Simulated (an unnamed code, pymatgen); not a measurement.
## What does Cu2H2Pt look like in a diffractometer?

Space group Immm (no. 71), a = 2.8526 Å, b = 2.8538 Å, c = 10.7699 Å.

| site | atom | x | y | z |
| --- | --- | --- | --- | --- |
| 2a | Pt | 0 | 0 | 0 |
| 4i | Cu | 1/2 | 1/2 | 0.8317 |
| 4i | H | 1/2 | 1/2 | 0.6629 |

The structure is made up (other elements in a known structure type) and was relaxed with DFT (PBEsol) in that symmetry; it need not be stable.

Q: Which lines appear with neutrons of λ = 2.41 Å between 10° and 150°, and how strong are they (lines of intensity 1 or more; isotropic B of 0.17 Å² (Pt), 0.29 Å² (Cu) and 0.53 Å² (H))?

| 2θ (°) | d (Å) | I | hkl |
| --- | --- | --- | --- |
| 25.861 | 5.3850 | 6.2 | 002 |
| 53.172 | 2.6925 | 3.0 | 004 |
| 65.287 | 2.2339 | 100.0 | 013 |
| 65.304 | 2.2334 | 100.0 | 103 |
| 73.349 | 2.0175 | 25.4 | 110 |
| 79.258 | 1.8893 | 3.7 | 112 |
| 84.337 | 1.7950 | 10.9 | 006 |
| 96.549 | 1.6145 | 5.7 | 114 |
| 115.237 | 1.4269 | 9.4 | 020 |
| 115.308 | 1.4263 | 9.4 | 200 |
| 121.770 | 1.3793 | 1.5 | 022 |
| 121.845 | 1.3788 | 1.5 | 202 |
| 127.936 | 1.3411 | 40.4 | 116 |
| 145.786 | 1.2608 | 3.8 | 024 |
| 145.901 | 1.2604 | 3.8 | 204 |

The strongest lines are 013 at 65.29°, 103 at 65.30° and 116 at 127.94°. Calculated with pymatgen: kinematic powder neutron diffraction, constant wavelength, bound coherent scattering lengths of natural elements, Lorentz factor 1/(sin² θ cos θ), nuclear scattering alone.

Intensity goes as |F|² × multiplicity × Lorentz factor, with F = Σ b exp(−B s²) × Σ exp 2πi(hx + ky + lz) over the elements, s = sin θ/λ (b in fm):

| hkl | s (Å⁻¹) | Pt: b·T × phase sum | Cu: b·T × phase sum | H: b·T × phase sum | abs F | m | L | I |
| --- | --- | --- | --- | --- | --- | --- | --- | --- |
| 013 | 0.224 | 9.52 × (2.00) | 7.61 × (4.00) | -3.64 × (-3.99) | 64.0 | 4 | 4.1 | 100.0 |
| 202 | 0.363 | 9.39 × (2.00) | 7.43 × (-2.07) | -3.49 × (-1.83) | 9.8 | 4 | 2.7 | 1.5 |
| 116 | 0.373 | 9.38 × (2.00) | 7.41 × (3.99) | -3.47 × (3.96) | 34.6 | 8 | 2.8 | 40.4 |

For 013, |F| is 100 % of what all atoms in phase would give; for 202 it is 16 %.

What the underlying runs cost (Cu2H2Pt), all on 4 threads of Intel Xeon Platinum 8559C (Emerald Rapids), shared host:

| program | run | level | atoms | k-mesh | cutoff | wall time |
| --- | --- | --- | --- | --- | --- | --- |
| pymatgen | neutron powder pattern | – | – | – | – | 1.2 s |
| unnamed code | cell relaxation | PBEsol, spin-polarised | 5 | 13×13×13 | 420 eV | 1.8 min |

[A formula made up here can match a known compound.]
